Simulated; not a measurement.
Computed results, one entry a study.

```json
{"subject": "(GaAs)1(ZnS)3 [001] superlattice, started as zinc blende: phonons and vibrational spectra", "lattice_ang": [[2.7358, 2.7358, 0.0], [-2.7454, 2.7454, 0.0], [-0.0, 0.0, 10.7446]], "atoms": [["As", 0.5, 0.0, 0.127], ["Ga", 0.0, 1.0, 0.0008], ["S", 1.0, 0.5, 0.3822], ["S", 0.5, 0.0, 0.6248], ["S", 1.0, 0.5, 0.8665], ["Zn", 0.5, 0.5, 0.2564], ["Zn", 1.0, 0.0, 0.4999], ["Zn", 0.5, 0.5, 0.7424]], "method": "DFT PBEsol, scalar-relativistic, plane waves, PAW", "program": "unnamed code", "settings_of_one_run": "cutoff 420 eV, 8×8×4 k-mesh, fixed occupations", "cost": "5 runs, 36 min in all on 8 threads of Intel Xeon Platinum 8375C at 2.90GHz (Ice Lake), shared host (the runs of this entry)", "notes": "The structure was built from a prototype and need not be the compound’s stable phase. The starting cell was built on a prototype and not taken from a measurement, so the phase need not exist. These are harmonic frequencies at zero temperature: anharmonic shifts, linewidths and thermal expansion are left out.", "results": {"space_group_after_relaxation_within_0p01_a": "Pmm2", "volume_per_atom": "20.2 Å³", "gap_on_the_k_mesh": "0.467 eV", "highest_optical_mode_at_the_zone_centre_no_lo_to_term": "328 cm⁻¹", "lowest_optical_zone_centre_mode": "63.5 cm⁻¹", "imaginary_modes_at_gamma_the_only_wavevector_solved": "none"}}
```

[Logs are printed without paths, hosts, clocks, repeated set-up lines and the standing remarks that a program may print on its own settings, such as how far it seeks lower states.]

[Hosts, paths, dates, database ids (printed as entryN), source tags and the programs' standing remarks are cut or masked in the printed files.]
